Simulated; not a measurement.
# Ru(0001) / 1 layer Re(0001) / Ru(0001): resistance against film thickness, part 2 of 2

Wanted: interface resistance and thickness dependence for Ru(0001) / 1 layer Re(0001) / Ru(0001).

unnamed code; plane-wave DFT, PBE, PAW files; ballistic transport by layer matching (Landauer), zero bias; PAW set soft_1.

So far. Step 4 (With 5 layers, k-mesh 16×16×1, film layers 5): The conductance of the junction is 1.1e15 S/m², 0.75 % under the 1.1e15 S/m² of the last finished run, within the error estimates, leads' steps apart, of 4.9 and 5.2 %. The estimate from the leads' steps, 15 %, is larger still.

## (5) With 7 layers, k-mesh 16×16×1, film layers 7

The stack now holds 7 film layers; the k-mesh follows the cell, and the energies span -0.27 to 0.27 eV.

System of this step: Ru(0001) / 7 layers Re(0001) / Ru(0001). The cell holds 16 atoms: 9 Ru and 7 Re. Its edges and angles: a = 2.706 Å, b = 2.706 Å, c = 35.513 Å, α = 90.0°, β = 90.0°, γ = 120.0°. It derives from Ru and Re. Regions: lead, 9 atoms (9 Ru); films, 7 atoms (7 Re). The structure is stacked along c, and the current runs across the ab planes.

input.yaml

```yaml
crystal:
  lattice:
    - [2.7058, 0.0, 0.0]
    - [-1.3529, 2.3432915376, 0.0]
    - [0.0, 0.0, 35.5130406903]
  atoms:
    - { symbol: Ru, position: [0.3333333333, 0.6666666667, 0.0301431525] }
    - { symbol: Ru, position: [0.6666666667, 0.3333333333, 0.0904294574] }
    - { symbol: Ru, position: [0.3333333333, 0.6666666667, 0.1507157623] }
    - { symbol: Ru, position: [0.6666666667, 0.3333333333, 0.2110020673] }
    - { symbol: Re, position: [0.3333333333, 0.6666666667, 0.2738183094] }
    - { symbol: Re, position: [0.6666666667, 0.3333333333, 0.3391644888] }
    - { symbol: Re, position: [0.3333333333, 0.6666666667, 0.4045106682] }
    - { symbol: Re, position: [0.6666666667, 0.3333333333, 0.4698568475] }
    - { symbol: Re, position: [0.3333333333, 0.6666666667, 0.5352030269] }
    - { symbol: Re, position: [0.6666666667, 0.3333333333, 0.6005492063] }
    - { symbol: Re, position: [0.3333333333, 0.6666666667, 0.6658953857] }
    - { symbol: Ru, position: [0.6666666667, 0.3333333333, 0.7287116278] }
    - { symbol: Ru, position: [0.3333333333, 0.6666666667, 0.7889979327] }
    - { symbol: Ru, position: [0.6666666667, 0.3333333333, 0.8492842377] }
    - { symbol: Ru, position: [0.3333333333, 0.6666666667, 0.9095705426] }
    - { symbol: Ru, position: [0.6666666667, 0.3333333333, 0.9698568475] }
kpoints:
  mp_grid: { grid: [16, 16, 1] }
hamiltonian:
  xc: pbe
  pseudopotentials: { kind: paw, paw: { folder: soft_1 } }
scf:
  occupations: { method: fermi_dirac, width: 0.1 }
output:
  transmission:
    leads: [[0, 2]]
    kmesh: [30, 30]
    e_range: [-0.27, 0.27]
    de: 0.036
  write_potential: true
  write_density: true
  volumetric_format: npy
```

On the command line:

```bash
dft run input.yaml --threads 4 --pin off --max-ram 8192MiB --backend cpu --events-out ev --progress --plain --runs-dir out
```

The job ended after 1.8 min (4 threads of Arm Neoverse V2, shared host; peak memory 1.5 GiB; 5.1 min of CPU time).

This step gave:

| Item | Value |
| --- | --- |
| free energy | -128993.6237 eV |
| energy at zero smearing | -128993.4047 eV |
| Fermi energy | 23.71 eV |
| step of the lead's potential | 16.1 meV |
| ballistic conductance of the lead | 1.69e15 S/m² |
| estimated errors of the lead's conductance | 0, 3.7, 0 % (band edges, k-mesh, distance from neutral) |
| lead conductance per cell | 1.385 G₀ |
| conductance of the junction | 1.00e15 S/m² |
| junction conductance per cell | 0.8186 G₀ |
| estimated errors of the junction's conductance | 0.2, 3, 5.6, 7.8, 0 % (energy step, band edges, k-mesh, leads' steps, distance from neutral) |
| area resistance that the stack adds (contact term taken off, spin by spin) | 0.4088 fΩ m² |

Per spin. Transmission, zone mean against energy, zero at the Fermi level:

| energy (eV) | transmission, zone mean |
| --- | --- |
| -0.270 | 0.938 |
| -0.234 | 0.892 |
| -0.198 | 0.873 |
| -0.162 | 0.854 |
| -0.126 | 0.848 |
| -0.090 | 0.821 |
| -0.054 | 0.832 |
| -0.018 | 0.793 |
| 0.018 | 0.826 |
| 0.054 | 0.835 |
| 0.090 | 0.831 |
| 0.126 | 0.815 |
| 0.162 | 0.793 |
| 0.198 | 0.764 |
| 0.234 | 0.771 |
| 0.270 | 0.753 |

The conductance of the junction is 1.0e15 S/m², 5.0 % under the 1.1e15 S/m² of the last finished run, within the error estimates, leads' steps apart, of 5.2 and 5.6 %.

## (6) With 9 layers, k-mesh 16×16×1, film layers 9

The stack now holds 9 film layers; the k-mesh follows the cell, and the energies span -0.27 to 0.27 eV.

System of this step: Ru(0001) / 9 layers Re(0001) / Ru(0001). The cell holds 18 atoms: 9 Ru and 9 Re. Its edges and angles: a = 2.706 Å, b = 2.706 Å, c = 40.154 Å, α = 90.0°, β = 90.0°, γ = 120.0°. It derives from Ru and Re. Regions: lead, 9 atoms (9 Ru); films, 9 atoms (9 Re). The structure is stacked along c, and the current runs across the ab planes.

input.yaml

```yaml
crystal:
  lattice:
    - [2.7058, 0.0, 0.0]
    - [-1.3529, 2.3432915376, 0.0]
    - [0.0, 0.0, 40.1543237447]
  atoms:
    - { symbol: Ru, position: [0.3333333333, 0.6666666667, 0.026659022] }
    - { symbol: Ru, position: [0.6666666667, 0.3333333333, 0.079977066] }
    - { symbol: Ru, position: [0.3333333333, 0.6666666667, 0.13329511] }
    - { symbol: Ru, position: [0.6666666667, 0.3333333333, 0.186613154] }
    - { symbol: Re, position: [0.3333333333, 0.6666666667, 0.2421687095] }
    - { symbol: Re, position: [0.6666666667, 0.3333333333, 0.2999617767] }
    - { symbol: Re, position: [0.3333333333, 0.6666666667, 0.3577548438] }
    - { symbol: Re, position: [0.6666666667, 0.3333333333, 0.4155479109] }
    - { symbol: Re, position: [0.3333333333, 0.6666666667, 0.473340978] }
    - { symbol: Re, position: [0.6666666667, 0.3333333333, 0.5311340451] }
    - { symbol: Re, position: [0.3333333333, 0.6666666667, 0.5889271122] }
    - { symbol: Re, position: [0.6666666667, 0.3333333333, 0.6467201794] }
    - { symbol: Re, position: [0.3333333333, 0.6666666667, 0.7045132465] }
    - { symbol: Ru, position: [0.6666666667, 0.3333333333, 0.760068802] }
    - { symbol: Ru, position: [0.3333333333, 0.6666666667, 0.813386846] }
    - { symbol: Ru, position: [0.6666666667, 0.3333333333, 0.86670489] }
    - { symbol: Ru, position: [0.3333333333, 0.6666666667, 0.920022934] }
    - { symbol: Ru, position: [0.6666666667, 0.3333333333, 0.973340978] }
kpoints:
  mp_grid: { grid: [16, 16, 1] }
hamiltonian:
  xc: pbe
  pseudopotentials: { kind: paw, paw: { folder: soft_1 } }
scf:
  occupations: { method: fermi_dirac, width: 0.1 }
output:
  transmission:
    leads: [[0, 2]]
    kmesh: [30, 30]
    e_range: [-0.27, 0.27]
    de: 0.036
  write_potential: true
  write_density: true
  volumetric_format: npy
```

Run time: 2.2 min. Hardware: 4 threads; peak memory 1.7 GiB; 6.3 min of CPU time.

Numbers from this step:

```yaml
free_energy: -150732.1296 eV
energy_at_zero_smearing: -150731.8876 eV
fermi_energy: 23.77 eV
step_of_the_lead_s_potential: 15.8 meV
ballistic_conductance_of_the_lead: 1.70e15 S/m²
estimated_errors_of_the_lead_s_conductance: 0, 3.6, 0.2 % (band edges, k-mesh, distance from neutral)
lead_conductance_per_cell: 1.387 G₀
conductance_of_the_junction: 9.91e14 S/m²
junction_conductance_per_cell: 0.8106 G₀
estimated_errors_of_the_junction_s_conductance: 0, 0.2, 6.7, 16.7, 0.1 % (energy step, band edges, k-mesh, leads' steps, distance from neutral)
area_resistance_that_the_stack_adds_contact_term_taken_off_spin_by_spin: 0.4196 fΩ m²
```

Per spin. Transmission, zone mean against energy, zero at the Fermi level:

| energy (eV) | transmission, zone mean |
| --- | --- |
| -0.270 | 0.920 |
| -0.234 | 0.857 |
| -0.198 | 0.860 |
| -0.162 | 0.850 |
| -0.126 | 0.842 |
| -0.090 | 0.832 |
| -0.054 | 0.814 |
| -0.018 | 0.796 |
| 0.018 | 0.804 |
| 0.054 | 0.827 |
| 0.090 | 0.819 |
| 0.126 | 0.797 |
| 0.162 | 0.802 |
| 0.198 | 0.776 |
| 0.234 | 0.738 |
| 0.270 | 0.726 |

The conductance of the junction is 9.9e14 S/m², 0.98 % under the 1.0e15 S/m² of the last finished run, within the error estimates, leads' steps apart, of 5.6 and 6.7 %. The estimate from the leads' steps, 17 %, is larger still.

## (7) The ladder

Times are for 4 threads of Arm Neoverse V2, shared host. The runs compared:

| no. | film layers | area resistance that the stack adds (contact term taken off, spin by spin) (fΩ m²) | conductance of the junction (S/m²) | time | memory (GiB) |
| --- | --- | --- | --- | --- | --- |
| 1 | 1 | 0.1871 | 1.29e15 | 2.4 min | 0.95 |
| 2 | 3 | 0.3539 | 1.06e15 | 78 s | 0.98 |
| 3 | 5 | 0.3605 | 1.05e15 | 92 s | 1.2 |
| 4 | 7 | 0.4088 | 1.00e15 | 1.8 min | 1.5 |
| 5 | 9 | 0.4196 | 9.91e14 | 2.2 min | 1.7 |

## (8) Outcome

```
area resistance, 1 layer  : 0.187 fΩ m²
area resistance, 3 layers : 0.354 fΩ m²
area resistance, 5 layers : 0.361 fΩ m²
area resistance, 7 layers : 0.409 fΩ m²
area resistance, 9 layers : 0.420 fΩ m²
```

The stack adds 0.19 fΩ m² with 1 layer and 0.42 fΩ m² with 9. From 3 to 9 layers it grows by 19 %, though no single step exceeds the two runs' error estimates together; nothing scatters inside a perfect film, so this is no ohmic growth. Atoms sit on ideal sites and aren't relaxed. Spin-orbit coupling is left out, which matters for Re. Re(0001) is compressed by 2.0 % in plane to fit Ru(0001). 1 further run is left out: refused by the program, or repeats without effect or without named leads.

[Logs are printed without paths, hosts, clocks, repeated set-up lines and the standing remarks that a program may print on its own settings, such as how far it seeks lower states.]

[Hosts, paths, dates, database ids (printed as entryN), source tags and the programs' standing remarks are cut or masked in the printed files.]
